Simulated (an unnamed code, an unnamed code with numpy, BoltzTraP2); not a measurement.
# NaLuSe2 (invented, CuAu-ordered zincblende type): band edges, effective masses and transport, part 4 of 4

Aim: where do the bands of NaLuSe2 (invented, CuAu-ordered zincblende type) have their extrema, how heavy are electrons and holes, and what Seebeck coefficient follows?

unnamed code; DFT PBEsol, scalar-relativistic, plane waves, PAW.

So far, gap on the ground-state mesh (eV): step 2 (a first look on a coarse mesh) 2.04; step 3 (relaxing cell and atoms) 2.69; step 4 (relaxing cell and atoms, k-mesh 6×6×4, smearing width 0.02 eV) 2.64; step 7 (k-mesh 6×6×4, smearing width 0.01 eV, other band count) 2.64. Also electron density-of-states mass at 300 K (m_e): step 8 (transport from the interpolated bands) 0.415.

## Step 9: BoltzTraP2 (continued)

Resolved: 1.6 or more steps of the interpolation mesh to the thermal or Fermi wavevector, and some 400 points in the thermal shell; interpolated between the rows of .condtens and .halltens to the stated doping; y agrees with x. Transport, by row:

| T (K) | doping (cm^-3, + holes) | mu - E_VBM (eV) | S x (uV/K) | S z (uV/K) | sigma/tau x (1/(Ω m s)) | sigma/tau z (1/(Ω m s)) | kappa_e/tau x (W/(m K s)) | kappa_e/tau z (W/(m K s)) | R_H xyz, B along z (cm³/C) | resolved by the mesh |
| --- | --- | --- | --- | --- | --- | --- | --- | --- | --- | --- |
| 250 | -1.00e21 | 2.896 | -56.5 | -35.8 | 3.55e19 | 1.55e19 | 2.04e14 | 8.43e13 | -0.00795 | yes |
| 250 | -3.00e20 | 2.804 | -90.5 | -80.6 | 1.18e19 | 6.46e18 | 7.00e13 | 3.50e13 | -0.0293 | yes |
| 250 | -1.00e20 | 2.754 | -123.5 | -112.5 | 4.85e18 | 2.84e18 | 3.33e13 | 1.81e13 | -0.0876 | no |
| 250 | -3.00e19 | 2.71 | -143.5 | -142.7 | 2.05e18 | 1.20e18 | 1.39e13 | 7.77e12 | -0.247 | no |
| 250 | -1.00e19 | 2.672 | -196.9 | -192.7 | 7.72e17 | 4.60e17 | 5.13e12 | 2.93e12 | -0.703 | no |
| 250 | -1.00e18 | 2.611 | -358.4 | -362.5 | 8.38e16 | 4.89e16 | 5.39e11 | 2.94e11 | -6.71 | no |
| 250 | 1.00e18 | 0.1235 | 727.5 | 652.8 | 1.72e16 | 2.05e15 | 8.09e10 | 5.05e9 | 4.4 | yes |
| 250 | 1.00e19 | 0.0736 | 529.5 | 454.6 | 1.72e17 | 2.04e16 | 8.11e11 | 5.05e10 | 0.439 | yes |
| 250 | 3.00e19 | 0.0495 | 435.4 | 360.3 | 5.16e17 | 6.04e16 | 2.43e12 | 1.51e11 | 0.146 | yes |
| 250 | 1.00e20 | 0.0221 | 333.8 | 257.8 | 1.72e18 | 1.93e17 | 8.09e12 | 4.93e11 | 0.043 | yes |
| 250 | 3.00e20 | -0.0057 | 244.5 | 166.4 | 5.18e18 | 5.16e17 | 2.41e13 | 1.41e12 | 0.0138 | yes |
| 250 | 1.00e21 | -0.0442 | 153.5 | 74.2 | 1.73e19 | 1.19e18 | 7.86e13 | 4.12e12 | 0.00377 | yes |
| 500 | -1.00e21 | 2.886 | -102.7 | -66.9 | 3.49e19 | 1.40e19 | 3.80e14 | 1.27e14 | -0.00785 | yes |
| 500 | -3.00e20 | 2.782 | -163.2 | -135.4 | 1.15e19 | 5.70e18 | 1.33e14 | 5.24e13 | -0.0284 | yes |
| 500 | -1.00e20 | 2.715 | -219.8 | -196.1 | 4.35e18 | 2.31e18 | 5.50e13 | 2.34e13 | -0.0871 | yes |
| 500 | -3.00e19 | 2.653 | -291.7 | -271 | 1.46e18 | 8.02e17 | 1.98e13 | 8.76e12 | -0.287 | yes |
| 500 | -1.00e19 | 2.602 | -371.3 | -352.1 | 5.14e17 | 2.85e17 | 7.16e12 | 3.20e12 | -0.849 | yes |
| 500 | -1.00e18 | 2.501 | -560.9 | -542.8 | 5.29e16 | 2.94e16 | 7.47e11 | 3.36e11 | -8.42 | yes |
| 500 | 1.00e18 | 0.2961 | 798.2 | 725.7 | 1.65e16 | 1.05e15 | 1.04e11 | 4.95e9 | 3.8 | yes |
| 500 | 1.00e19 | 0.1967 | 599.8 | 527.5 | 1.65e17 | 1.05e16 | 1.04e12 | 4.99e10 | 0.379 | yes |
| 500 | 3.00e19 | 0.1491 | 505.2 | 432.9 | 4.94e17 | 3.12e16 | 3.13e12 | 1.50e11 | 0.126 | yes |
| 500 | 1.00e20 | 0.0962 | 401.6 | 329.6 | 1.64e18 | 1.02e17 | 1.04e13 | 4.99e11 | 0.0377 | yes |
| 500 | 3.00e20 | 0.046 | 307.3 | 236.3 | 4.92e18 | 2.88e17 | 3.12e13 | 1.49e12 | 0.0124 | yes |
| 500 | 1.00e21 | -0.0157 | 204.2 | 137.9 | 1.62e19 | 7.87e17 | 1.03e14 | 4.86e12 | 0.00363 | yes |
| 750 | -1.00e21 | 2.869 | -138.4 | -92.9 | 3.44e19 | 1.25e19 | 5.23e14 | 1.47e14 | -0.00771 | yes |
| 750 | -3.00e20 | 2.747 | -215 | -174.1 | 1.11e19 | 4.87e18 | 1.77e14 | 5.61e13 | -0.0275 | yes |
| 750 | -1.00e20 | 2.661 | -290.6 | -252 | 3.94e18 | 1.85e18 | 6.64e13 | 2.23e13 | -0.0849 | yes |
| 750 | -3.00e19 | 2.577 | -382.6 | -345.2 | 1.23e18 | 5.94e17 | 2.16e13 | 7.43e12 | -0.286 | yes |
| 750 | -1.00e19 | 2.504 | -472.8 | -435.9 | 4.17e17 | 2.03e17 | 7.41e12 | 2.57e12 | -0.86 | yes |
| 750 | -1.00e18 | 2.355 | -669 | -632.3 | 4.20e16 | 2.06e16 | 7.51e11 | 2.62e11 | -8.61 | yes |
| 750 | 1.00e18 | 0.4815 | 822.3 | 771.9 | 1.53e16 | 7.27e14 | 1.13e11 | 6.50e9 | 3.94 | yes |
| 750 | 1.00e19 | 0.3325 | 623.9 | 574.1 | 1.53e17 | 7.26e15 | 1.13e12 | 6.77e10 | 0.394 | yes |
| 750 | 3.00e19 | 0.2613 | 529.2 | 479.5 | 4.59e17 | 2.17e16 | 3.39e12 | 2.03e11 | 0.131 | yes |
| 750 | 1.00e20 | 0.1825 | 425.3 | 376.2 | 1.53e18 | 7.14e16 | 1.13e13 | 6.79e11 | 0.0394 | yes |
| 750 | 3.00e20 | 0.1088 | 330.2 | 282.7 | 4.56e18 | 2.06e17 | 3.40e13 | 2.05e12 | 0.0131 | yes |
| 750 | 1.00e21 | 0.0214 | 224.9 | 183.6 | 1.49e19 | 6.10e17 | 1.14e14 | 6.93e12 | 0.00397 | yes |

## Step 10: Transport again, with the gap or the interpolation changed

Another number of star functions tests whether the interpolation has settled.

This step: DFT PBEsol, scalar-relativistic, plane waves, PAW (unnamed code with numpy post-processing).

Numbers from this step:

```yaml
electron_density_of_states_mass_at_300_k: 0.414 m_e, all valleys; rough where light
```

Mean of the diagonal. The Seebeck coefficient by n-type doping:

| n-type doping (cm^-3) | 300 K (μV/K) | 600 K (μV/K) | 900 K (μV/K) |
| --- | --- | --- | --- |
| 1.0e17 | -600 | -801 | -891 |
| 1.0e18 | -404 | -603 | -692 |
| 3.0e18 | -316 | -510 | -598 |
| 1.0e19 | -230 | -409 | -495 |
| 3.0e19 | -176 | -324 | -403 |
| 1.0e20 | -140 | -241 | -306 |
| 3.0e20 | -103 | -174 | -223 |
| 1.0e21 | -57.9 | -105 | -139 |

Mean of the diagonal. Table of Seebeck coefficient by p-type doping:

| p-type doping (cm^-3) | 300 K (μV/K) | 600 K (μV/K) | 900 K (μV/K) |
| --- | --- | --- | --- |
| 1.0e17 | 923 | 987 | 1018 |
| 1.0e18 | 724 | 789 | 820 |
| 3.0e18 | 630 | 694 | 725 |
| 1.0e19 | 526 | 590 | 621 |
| 3.0e19 | 432 | 496 | 527 |
| 1.0e20 | 329 | 392 | 423 |
| 3.0e20 | 237 | 298 | 328 |
| 1.0e21 | 142 | 195 | 225 |

Settings: bands on 14×14×8 points, 2667 star functions (12 a point), sums on 108×108×70; no shift of the gap.

For p-type 1e18 cm⁻³ at 900 K the Seebeck coefficient goes from 820 to 820 µV/K.

## Step 11: Outcome

- gap: 2.642 eV, indirect
- valence-band maximum: Z
- conduction-band minimum: Γ
- electron masses (mₑ): 0.296, 0.296, 0.489
- hole masses along [100], from the top branch down (mₑ): 8.63, 0.524
- hole masses along [001], from the top branch down (mₑ): 6.43, 6.43
- Seebeck coefficient at 300 K, n-type 1e19 cm⁻³ (x, y, z): -232, -232, -227 µV/K
- Seebeck coefficient at 300 K, p-type 1e19 cm⁻³ (x, y, z): 552, 552, 473 µV/K

What this shows: NaLuSe2 (invented, CuAu-ordered zincblende type) has an indirect gap of 2.64 eV at this level, from Z to Γ, with conductivity masses of 0.34 mₑ (from the curvature) for electrons and 2.4 mₑ (thermal average) for holes. The conduction valley is anisotropic: its heaviest mass is 1.7 times its lightest. A second conduction valley lies only 0.106 eV higher and fills at high doping or temperature. The valence top is 2-fold degenerate, so holes have several branches whose masses depend on direction. At 1e20 cm⁻³ and 300 K the power factor over τ is larger for holes, by a factor of 1.8; equal relaxation times are assumed, which favours heavy bands. Between 1e17 and 1e18 cm⁻³ the Seebeck coefficient of holes falls by 198 µV/K, the (k/e) ln 10 = 198 µV/K a decade of a non-degenerate gas. At 300 K and 1e18 cm⁻³ the electrons give a Lorenz number of 2.63e-8 V²/K², against 1.86e-8 for one parabolic band: non-parabolic or further bands raise it, and so does an edge that the interpolation resolves poorly, so the value is rough. The order of the valleys is fragile: by their volume potentials in PBEsol the M valley drops below the Γ valley at a volume change of about -3.7 %. Semilocal functionals usually give gaps that are too small, and light masses that are too light along with them. Spin–orbit coupling is left out, which can shift and split bands of the heavier elements. The structure was built on a prototype and is not known to exist; its stability against other structures was not tested.

Wall times in the study that this comes from, which may hold more runs than are used here (NaLuSe2, 4 atoms), all on 2 threads of Arm Neoverse V1, shared host:

| program | run | level | k-mesh | cutoff | dense mesh | runs | wall time |
| --- | --- | --- | --- | --- | --- | --- | --- |
| unnamed code | SCF | PBEsol | 4×4×4 to 6×6×4 | 420 eV | – | 2 | 8.8 to 12 s each |
| unnamed code | cell relaxation | PBEsol | 4×4×4 to 6×6×4 | 420 eV | – | 3 | 28 to 83 s each |
| unnamed code | SCF, dense-mesh levels and bands, from a saved state | PBEsol | 6×6×4 | 420 eV | 8×8×6 to 14×14×8 | 2 | 35 to 90 s each |
| unnamed code | SCF and states at listed k-points, from a saved state | PBEsol | 6×6×4 | 420 eV | – | 1 | 87 s |
| BoltzTraP2 | BoltzTraP2 interpolation and integration | PBEsol | – | – | 8×8×6 to 14×14×8 | 2 | 4.9 to 6.2 s each |
| unnamed code | relaxation of atoms and states at listed k-points | PBEsol | 4×4×4 | 420 eV | – | 6 | 25 to 51 s each |
| unnamed code | SCF (altered settings) | PBEsol | 4×4×4 to 6×6×4 | 250 eV to 420 eV | – | 2 | 5.4 to 7.1 s each |
| unnamed code | DFPT phonons | PBEsol | 6×6×4 | 420 eV | – | 1 | 8.2 min |
| unnamed code | SCF | RPBE | 6×6×4 | 420 eV | – | 1 | 14 s |
| unnamed code | SCF, dense-mesh levels and bands, from a saved state | RPBE | 6×6×4 | 420 eV | 14×14×8 | 1 | 70 s |
| unnamed code | SCF and states at listed k-points, from a saved state | RPBE | 6×6×4 | 420 eV | – | 1 | 70 s |
| BoltzTraP2 | BoltzTraP2 interpolation and integration | RPBE | – | – | 14×14×8 | 1 | 4.9 s |
| unnamed code | SCF, dense-mesh levels and bands, from a saved state (altered settings) | PBEsol | 6×6×4 | 250 eV to 420 eV | 6×6×4 to 10×10×6 | 2 | 19 to 27 s each |
| BoltzTraP2 | BoltzTraP2 interpolation and integration (altered settings) | PBEsol | – | – | 6×6×4 to 10×10×6 | 2 | 4.7 to 4.8 s each |
| unnamed code | SCF and states at listed k-points, from a saved state (altered settings) | PBEsol | 6×6×4 | 250 eV | – | 1 | 31 s |

[Launcher and loader lines and one remark on files are left out of these logs.]

[Logs are printed without paths, hosts, clocks, repeated set-up lines and the standing remarks that a program may print on its own settings, such as how far it seeks lower states.]

[Hosts, paths, dates, database ids (printed as entryN), source tags and the programs' standing remarks are cut or masked in the printed files.]
